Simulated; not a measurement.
# W2NOS MXene bilayer (like faces together) in a perpendicular field, part 2 of 4

What dipole does a perpendicular field induce in the W2NOS MXene bilayer (like faces together)? A positive field points along +c.

Plane-wave DFT, PBE-D4, built-in PAW.

So far. Step 2 (Relaxing the slab): The lattice constant a goes from 3.054 to 2.924 Å.

## 3. Atoms held, field 0, start network

A sawtooth potential applies the field, turning back in the middle of the vacuum. With the dipole correction the typed value is the field outside the slab. The induced dipole is small, so the SCF threshold is tight.

The cell differs from the one that the last finished run ended in (c 58.234 → 31.942 Å).

input.yaml reads:

```yaml
crystal:
  lattice:
    - [2.9241894046, 0.0, 0.0]
    - [-1.4620947023, 2.5324223099, 0.0]
    - [0.0, 0.0, 31.9421432178]
  atoms:
    - { symbol: S, position: [0.3333333333, 0.6666666667, 0.2817594279] }
    - { symbol: W, position: [0.6666666667, 0.3333333333, 0.3341167748] }
    - { symbol: "N", position: [0.0, 0.0, 0.3822938608] }
    - { symbol: W, position: [0.3333333333, 0.6666666667, 0.4240968951] }
    - { symbol: O, position: [0.6666666667, 0.3333333333, 0.4613583303] }
    - { symbol: S, position: [0.6666666667, 0.3333333333, 0.7182405721] }
    - { symbol: W, position: [0.0, 0.0, 0.6658821052] }
    - { symbol: "N", position: [0.3333333333, 0.6666666667, 0.6177171688] }
    - { symbol: W, position: [0.6666666667, 0.3333333333, 0.5759197976] }
    - { symbol: O, position: [0.0, 0.0, 0.5386686196] }
kpoints:
  mp_grid: { grid: [18, 18, 1] }
  band_path:
    path: [[0, 0, 0], [0.5, 0, 0], [0.33333333, 0.33333333, 0], [0, 0, 0]]
    npoints: 16
hamiltonian:
  xc: pbe
  dispersion: d4
scf:
  occupations: { method: fermi_dirac, width: 0.05 }
  convergence: { dr2_threshold: 1.0e-10 }
efield:
  axis: 3
  dipole_correction: true
  ramp_position: 0.97
  ramp_width: 0.06
  amplitude: 0
output:
  dos: { projected: true, e_range: [-6, 5] }
  bader: true
  write_potential: true
  write_density: true
  volumetric_format: npy
  elf: true
```

Launch:

```bash
$ dft run input.yaml --threads 4 --pin off --max-ram 12288MiB --backend cpu --events-out ev --progress --plain --runs-dir out
```

Numbers of over 12 decimals in the logs are rounded to 6 here.

What it wrote:

```text
[...]
Crystal: 10 atoms, lattice volume = 236.541 Å³
Basis set: ecut = 420 eV, 4559 PW (Γ)
Bands: 55, of which v1, the nominal top of the filled ones, is band 45 counted from 1 (44 counted from 0)
Symmetry: 6 space group operations
[...]
k-points: 37 of 324 (time reversal used)
[...]
SCF iter   1: F=—  HF=-45250.247424 eV  |F-HF|=—  |Δ(HF+E_count)|=         —  Δρ=5.20e-3  dr2=1.22e-1  ethr=1.77e-3  p=-0.001 e·Å  D=-1.09e-3 V/Å  ΔV_dip=0.03 eV  dr2_dipole=3.58e-2  V_vac-E_F(+/−)=5.18/5.15 eV  ⟨swp⟩=9.2  Hψ=10745  notcnv=0  defer=7
efield: sawtooth ramp at fractional position 0.9700 (set: `efield.ramp_position`, or a place that a band, a saddle search or an elastic batch's reference lends), width 0.0600; the density the first Hamiltonian is built on has a dipole p = -0.001 e·Å; the dipole correction subtracts the counter field D = -1.09e-3 V/Å, which shifts the + side's vacuum level by +0.03 eV against the − side's; the planar-averaged density in the ramp window peaks in size at 2.5e-5 e/Å³
[...]
SCF iter   2: F=—  HF=-45250.243857 eV  |F-HF|=—  |Δ(HF+E_count)|=   3.57e-3  Δρ=2.00e-3  dr2=1.64e-2  ethr=1.35e-4  p=-0.000 e·Å  D=-3.91e-5 V/Å  ΔV_dip=0.00 eV  dr2_dipole=1.53e-4  V_vac-E_F(+/−)=4.75/4.75 eV  ⟨swp⟩=2.7  Hψ=3948  notcnv=0  defer=68
[...]
SCF iter  10: F=-45250.239499 eV  HF=-45250.239499 eV  |F-HF|=1.02e-10  |Δ(HF+E_count)|=  1.24e-10  Δρ=1.50e-7  dr2=8.51e-11  ethr=1.00e-12  p=0.000 e·Å  D=2.64e-5 V/Å  ΔV_dip=-0.00 eV  dr2_dipole=7.74e-12  V_vac-E_F(+/−)=4.85/4.86 eV  ⟨swp⟩=10.5  Hψ=8439  notcnv=0
SCF 1 converged in 10 iterations: F = -45250.239499 eV  dr2 = 8.51e-11
[...]
NSCF: frozen V_eff on 49 k-points
efield: sawtooth ramp at fractional position 0.9700 (kept from the solve that this one continues, or follows in the run), width 0.0600; the density the first Hamiltonian is built on has a dipole p = 0.000 e·Å; the dipole correction subtracts the counter field D = 2.64e-5 V/Å, which shifts the + side's vacuum level by -0.00 eV against the − side's; the planar-averaged density in the ramp window peaks in size at 3.0e-6 e/Å³
[...]
SCF converged after 10 iterations
Free energy (F): -45250.239499 eV
[...]
Internal energy: -45250.189536 eV  (E = F + TS)
E sigma→0 (E₀):  -45250.214517 eV
Entropy (-TS):   -0.049962 eV (-4.996 meV/atom)
Fermi energy:    6.256555 eV
Dipole field:    D = 0.000030 V/Å  (p = 0.000039 e·Å, saw-weighted, corrected)
Work function:   Φ+ = 4.8547 eV   Φ− = 4.8557 eV
Levels:          The Fermi level and band energies are counted from a zero that moves with the ramp; work functions are not
[...]
--- Band table (eV; the first three rows and the last of 37) ---
  k-point 0: bands = [... 41 lower, 4.5104, 5.6296, 5.6296, 5.6330, 5.6330, 6.3755, 6.3755, 6.3794, ... 6 higher]
  k-point 1: bands = [... 41 lower, 4.3981, 5.6619, 5.6685, 5.7851, 5.7958, 6.2833, 6.2998, 6.3894, ... 6 higher]
  k-point 2: bands = [... 41 lower, 4.3531, 5.5296, 5.5758, 5.9762, 5.9901, 6.1238, 6.1695, 6.5799, ... 6 higher]
  k-point 36: bands = [... 41 lower, 5.8107, 6.2345, 6.2346, 7.0589, 7.0670, 7.0913, 7.1215, 7.2314, ... 6 higher]
--- Bader charges: 10 sites ---
  site symbol  charge [e]  shift [e]
     0      S     -0.6259     0.0028
     1      W      1.3275     0.0042
     2      N     -1.6016     0.0027
     3      W      1.9759     0.0014
     4      O     -1.0767     0.0001
     5      S     -0.6260     0.0028
     6      W      1.3278     0.0042
     7      N     -1.6018     0.0027
     8      W      1.9771     0.0014
     9      O     -1.0763     0.0001
  estimated error of the sums over rays = 5.6e-4 e
```

Elapsed: 37 s, on 4 threads of Intel Xeon Platinum 8375C at 2.90GHz (Ice Lake), shared host; peak memory 0.97 GiB.

This step gave:

| Item | Value |
| --- | --- |
| energy at zero smearing | -45250.2145 eV |
| work function, upper face | 4.855 eV |
| dipole along the normal | 3.90e-5 e·Å |

Running mean over a fixed 2.5 Å (it still follows the layers) of the planar mean; the ramp of the sawtooth is left out. The electron's electrostatic potential energy less the Fermi level by z:

```
z (Å)  electron's electrostatic potential energy less the Fermi level (eV)
  3.5                                                                 4.86
  4.0                                                                 4.86
  4.5                                                                 4.86
  5.0                                                                 4.85
  5.5                                                                 4.85
  6.0                                                                 4.82
  6.5                                                                 4.70
  7.0                                                                 4.10
  7.5                                                                 1.95
  8.0                                                                -1.11
  8.5                                                                -3.78
  9.0                                                                -6.88
  9.5                                                                -11.4
 10.0                                                                -13.8
 10.5                                                                -13.3
 11.0                                                                -13.3
 11.5                                                                -13.1
 12.0                                                                -12.0
 12.5                                                                -12.8
 13.0                                                                -14.5
 13.5                                                                -14.7
 14.0                                                                -13.5
 14.5                                                                -9.78
 15.0                                                                -4.31
 15.5                                                               -0.238
 16.0                                                                0.822
 16.5                                                               -0.559
 17.0                                                                -4.91
 17.5                                                                -10.3
 18.0                                                                -13.7
 18.5                                                                -14.8
 19.0                                                                -14.3
 19.5                                                                -12.6
 20.0                                                                -12.1
 20.5                                                                -13.2
 21.0                                                                -13.3
 21.5                                                                -13.5
 22.0                                                                -13.7
 22.5                                                                -10.9
 23.0                                                                -6.43
 23.5                                                                -3.51
 24.0                                                               -0.753
 24.5                                                                 2.28
 25.0                                                                 4.24
 25.5                                                                 4.72
 26.0                                                                 4.83
 26.5                                                                 4.85
 27.0                                                                 4.85
 27.5                                                                 4.85
 28.0                                                                 4.85
 28.5                                                                 4.85
```

The density of states has structure finer than the step of the table below, so its rows give means over 0.2 eV, whole bins alone (the curve runs from -6 to 1.99 eV). Peaks (eV: height): -5.94: 20.8, -5.48: 11.3, -4.95: 10.2, -4.81: 10.1, -4.26: 11.9, -4.13: 10.6, -0.90: 11.5.

Table of density of states by energy, zero at the Fermi level; means over each step:

energy (eV), density of states (states/eV a cell) and a bar from the least value:
```
     -5.8        5.4 #################
     -5.6        5.5 #################
     -5.4        7.6 ###########################
     -5.2        6.2 #####################
     -5.0        8.3 ##############################
     -4.8        7.6 ###########################
     -4.6        6.5 ######################
     -4.4        5.9 ###################
     -4.2        7.9 ############################
     -4.0        6.4 #####################
     -3.8        3.0 ######
     -3.6        2.4 ###
     -3.4        2.5 ####
     -3.2        3.9 ##########
     -3.0        2.5 ####
     -2.8        1.9 #
     -2.6        1.7 
     -2.4        3.0 ######
     -2.2        5.6 ##################
     -2.0        5.6 ##################
     -1.8        4.4 ############
     -1.6        3.3 #######
     -1.4        3.4 ########
     -1.2        3.2 #######
     -1.0        5.5 #################
     -0.8        5.8 ##################
     -0.6        2.9 ######
     -0.4        6.5 ######################
     -0.2        2.9 #####
      0.0        5.1 ################
      0.2        4.3 ############
      0.4        5.1 ################
      0.6        4.8 ##############
      0.8        4.6 #############
      1.0        4.5 #############
      1.2        4.1 ###########
      1.4        4.1 ###########
      1.6        4.1 ###########
      1.8        4.2 ###########
```

Projected DOS per atom over height of the atomic layer and energy from the Fermi level. Layers: S W N W O O W N W S from below.

Ten even steps from '_' (0.03 states/eV) to '@' (1.72 states/eV), each cell a mean:
```
__==__++____++__==__
__--__++____++__--__
__--__++____++__--__
__==..++____++..==__
__==..++____++..==__
__++..++____++..++__
__==..++....++..==__
..==__++....++__==..
__--..++....++..--__
__::__--....--__::__
--++............++--
**++....____....++**
::::____________::::
::::____________::::
++::____________::++
--..____________..--
++::--__++++__--::++
------..****..==----
====--..####..--====
==--::::%%%%::..--==
::::::--@@@@--::::::
====++--++++--==----
```
Columns: height of the atomic layer (Å) from 9 to 22.9 (not evenly spaced); rows upwards: energy from the Fermi level (eV) from -5.96 to 1.96.

Electronic bands along the path, in eV, zero at the Fermi level:

```
  point  band 41  band 42  band 43  band 44  band 45  band 46  band 47  band 48
      Γ    -1.75    -1.75    -0.63    -0.63    -0.62    -0.62     0.12     0.12
halfway    -2.19    -2.19    -0.99    -0.95    -0.22    -0.17     0.31     0.32
      M    -2.37    -2.36    -1.68    -1.66     2.22     2.22     2.45     2.45
halfway    -1.76    -1.72    -0.78    -0.77     1.19     1.21     1.68     1.68
      K    -0.45    -0.45    -0.02    -0.02     0.80     0.81     0.83     0.86
halfway    -1.48    -1.46    -1.08    -1.06    -0.27    -0.13     0.09     0.11
      Γ    -1.75    -1.75    -0.63    -0.63    -0.62    -0.62     0.12     0.12
```

ELF in the ca plane at fractional y = 0.333, with atoms of W and O and S within 0.2 Å of it. It is the smooth field of the valence electrons, not physical close to the nuclei.

Ten even steps from '0' (0.00) to '9' (0.86), each cell a mean:
```
00000000000000001345653576313322226898300222
00000000000000000012324756721112258789710013
00000000000000000001225714831112268569810014
00000000000000000012334767621112248899600013
00000000000000002356763465224422225787200232
00000000000000024788885332247632332232002565
00000000000000136899886433358732442100003676
00000000000000014788884232246632332332002564
```
Columns run along c (16.0 Å, from fractional 0.06 to 0.56 of the cell), rows up along a (2.9 Å). Atoms in or near the plane, at fractional coordinates: W at (0.33, 0.67), O at (0.46, 0.67).

Electrostatic potential energy in the ca plane at fractional y = 0.333, with atoms of W and O and S within 0.2 Å of it. With pseudopotentials it is smooth inside the atoms' cores, unlike the true potential.

Ten even steps from '0' (-57 eV) to '9' (12 eV), each cell a mean:
```
99999999999999998863247899887877899999874236
99999999999999999730015899988742489999840003
99999999999999999720004799988720389999730002
99999999999999999740015899888853599999851004
99999999999999988864357898877888899999875346
99999999999999878888788888765789999999988778
99999999999999877888889988755689999999988888
99999999999999888887778888766789999999987778
```
Columns run along c (16.0 Å, from fractional 0.11 to 0.61 of the cell; values clipped at the 3rd and 97th percentile), rows up along a (2.9 Å). Atoms in or near the plane, at fractional coordinates: W at (0.33, 0.67), O at (0.46, 0.67), W at (0.58, 0.67).

Valence density in the ca plane at fractional y = 0.333, with atoms of W and O and S within 0.2 Å of it. It is the smooth field of the valence electrons, not physical close to the nuclei.

Ten steps, logarithmic in the rise over the least value, from '0' (0.0 e/Å³) to '9' (6.3 e/Å³), each cell a mean:
```
00000000000000000123445787643334445664211234
00000000000000000122346999843223357997311135
00000000000000000112347999853223358997411136
00000000000000000123346899743233357886311135
00000000000000001234445677543334445654211234
00000000000000001244544444444445654332111344
00000000000000001245554443345555664321012344
00000000000000001234544454444445554432101344
```
Columns run along c (16.0 Å, from fractional 0.06 to 0.56 of the cell), rows up along a (2.9 Å). Atoms in or near the plane, at fractional coordinates: W at (0.33, 0.67), O at (0.46, 0.67).

The work function of the upper face is 4.85 eV.

## 4. Single point, field 0.03 V/Å

Edit input.yaml of step 3 so:

```diff
@@ -32,6 +32,4 @@
   ramp_width: 0.06
-  amplitude: 0
+  amplitude: 0.03
 output:
-  dos: { projected: true, e_range: [-6, 5] }
-  bader: true
   write_potential: true
@@ -39,2 +37 @@
   volumetric_format: npy
-  elf: true
```

What it wrote:

```text
[...]
Crystal: 10 atoms, lattice volume = 236.541 Å³
Basis set: ecut = 420 eV, 4559 PW (Γ)
Bands: 55, of which v1, the nominal top of the filled ones, is band 45 counted from 1 (44 counted from 0)
Symmetry: 6 space group operations
[...]
k-points: 37 of 324 (time reversal used)
[...]
k-point 0: bands = [... 41 lower, 4.5104, 5.6296, 5.6296, 5.6330, 5.6330, 6.3755, 6.3755, 6.3794, ... 6 higher]
  k-point 1: bands = [... 41 lower, 4.3980, 5.6619, 5.6685, 5.7851, 5.7958, 6.2833, 6.2997, 6.3894, ... 6 higher]
  k-point 2: bands = [... 41 lower, 4.3531, 5.5296, 5.5758, 5.9761, 5.9901, 6.1237, 6.1695, 6.5799, ... 6 higher]
  k-point 36: bands = [... 41 lower, 5.8108, 6.2339, 6.2352, 7.0584, 7.0670, 7.0924, 7.1209, 7.2314, ... 6 higher]
[key lines of the parts left out:]
SCF converged after 12 iterations
Free energy (F): -45250.239795 eV
Fermi energy:    6.256529 eV
Dipole field:    D = 0.015109 V/Å  (p = 0.019750 e·Å, saw-weighted, corrected)
```

Wall time 19 s (4 threads); peak memory 0.95 GiB; 73 s of CPU time.

The dipole is 0.0197 e·Å.

## 5. Single point, field -0.03 V/Å

Edit input.yaml of step 4 so:

```diff
@@ -32,3 +32,3 @@
   ramp_width: 0.06
-  amplitude: 0.03
+  amplitude: -0.03
 output:
```

What it wrote:

```text
[...]
Crystal: 10 atoms, lattice volume = 236.541 Å³
Basis set: ecut = 420 eV, 4559 PW (Γ)
Bands: 55, of which v1, the nominal top of the filled ones, is band 45 counted from 1 (44 counted from 0)
Symmetry: 6 space group operations
[...]
k-points: 37 of 324 (time reversal used)
[...]
k-point 0: bands = [... 41 lower, 4.5104, 5.6295, 5.6295, 5.6331, 5.6331, 6.3754, 6.3754, 6.3795, ... 6 higher]
  k-point 1: bands = [... 41 lower, 4.3981, 5.6618, 5.6685, 5.7850, 5.7958, 6.2833, 6.2998, 6.3893, ... 6 higher]
  k-point 2: bands = [... 41 lower, 4.3532, 5.5296, 5.5758, 5.9761, 5.9901, 6.1237, 6.1695, 6.5798, ... 6 higher]
  k-point 36: bands = [... 41 lower, 5.8113, 6.2337, 6.2353, 7.0593, 7.0671, 7.0901, 7.1221, 7.2314, ... 6 higher]
[key lines of the parts left out:]
SCF converged after 12 iterations
Free energy (F): -45250.239793 eV
Fermi energy:    6.256528 eV
Dipole field:    D = -0.015067 V/Å  (p = -0.019695 e·Å, saw-weighted, corrected)
```

It took 19 s on 4 threads; peak memory 0.95 GiB.

The dipole is -0.0197 e·Å.

## 6. Single point, field 0.15 V/Å

Edit input.yaml of step 5 so:

```diff
@@ -30,5 +30,5 @@
   dipole_correction: true
-  ramp_position: 0.97
-  ramp_width: 0.06
-  amplitude: -0.03
+  ramp_position: 0.9609
+  ramp_width: 0.0783
+  amplitude: 0.15
 output:
```

What it wrote:

```text
[...]
Crystal: 10 atoms, lattice volume = 236.541 Å³
Basis set: ecut = 420 eV, 4559 PW (Γ)
Bands: 55, of which v1, the nominal top of the filled ones, is band 45 counted from 1 (44 counted from 0)
Symmetry: 6 space group operations
[...]
k-points: 37 of 324 (time reversal used)
[...]
k-point 0: bands = [... 41 lower, 4.5100, 5.6286, 5.6286, 5.6325, 5.6325, 6.3737, 6.3737, 6.3798, ... 6 higher]
  k-point 1: bands = [... 41 lower, 4.3975, 5.6608, 5.6680, 5.7841, 5.7952, 6.2823, 6.2993, 6.3878, ... 6 higher]
  k-point 2: bands = [... 41 lower, 4.3529, 5.5287, 5.5752, 5.9751, 5.9896, 6.1230, 6.1688, 6.5789, ... 6 higher]
  k-point 36: bands = [... 41 lower, 5.8122, 6.2302, 6.2374, 7.0556, 7.0660, 7.0961, 7.1180, 7.2307, ... 6 higher]
[key lines of the parts left out:]
SCF converged after 12 iterations
Free energy (F): -45250.246900 eV
Fermi energy:    6.255783 eV
Dipole field:    D = 0.075461 V/Å  (p = 0.098644 e·Å, saw-weighted, corrected)
```

Run time: 19 s. Hardware: 4 threads; peak memory 0.95 GiB; 72 s of CPU time.

The dipole is 0.0986 e·Å.

## 7. Single point, field 0.25 V/Å

Edit input.yaml of step 6 so:

```diff
@@ -32,3 +32,3 @@
   ramp_width: 0.0783
-  amplitude: 0.15
+  amplitude: 0.25
 output:
```

What it wrote:

```text
[...]
Crystal: 10 atoms, lattice volume = 236.541 Å³
Basis set: ecut = 420 eV, 4559 PW (Γ)
Bands: 55, of which v1, the nominal top of the filled ones, is band 45 counted from 1 (44 counted from 0)
Symmetry: 6 space group operations
[...]
k-points: 37 of 324 (time reversal used)
[...]
k-point 0: bands = [... 41 lower, 4.5093, 5.6267, 5.6267, 5.6319, 5.6319, 6.3711, 6.3711, 6.3799, ... 6 higher]
  k-point 1: bands = [... 41 lower, 4.3965, 5.6590, 5.6674, 5.7826, 5.7943, 6.2806, 6.2985, 6.3853, ... 6 higher]
  k-point 2: bands = [... 41 lower, 4.3527, 5.5272, 5.5742, 5.9735, 5.9888, 6.1216, 6.1677, 6.5771, ... 6 higher]
  k-point 36: bands = [... 41 lower, 5.8129, 6.2266, 6.2386, 7.0525, 7.0645, 7.0986, 7.1150, 7.2295, ... 6 higher]
[key lines of the parts left out:]
SCF converged after 12 iterations
Free energy (F): -45250.260052 eV
Fermi energy:    6.254534 eV
Dipole field:    D = 0.125763 V/Å  (p = 0.164398 e·Å, saw-weighted, corrected)
```

Wall time 19 s (4 threads); peak memory 0.95 GiB.

The dipole is 0.164 e·Å.

[end of part 2 of 4]

[Logs are printed without paths, hosts, clocks, repeated set-up lines and the standing remarks that a program may print on its own settings, such as how far it seeks lower states.]

[Hosts, paths, dates, database ids (printed as entryN), source tags and the programs' standing remarks are cut or masked in the printed files.]

[Maps of the electrostatic potential energy from the program leave out the sawtooth potential of an applied field or a dipole correction, so their vacuum need not be flat; planar profiles and work functions include it.]

[The density of states shown here was stored with 400 of the rows of the run's finer table, so its peaks can read low, often by over a quarter, or be missed, and its means over a window can be off by a tenth or more.]
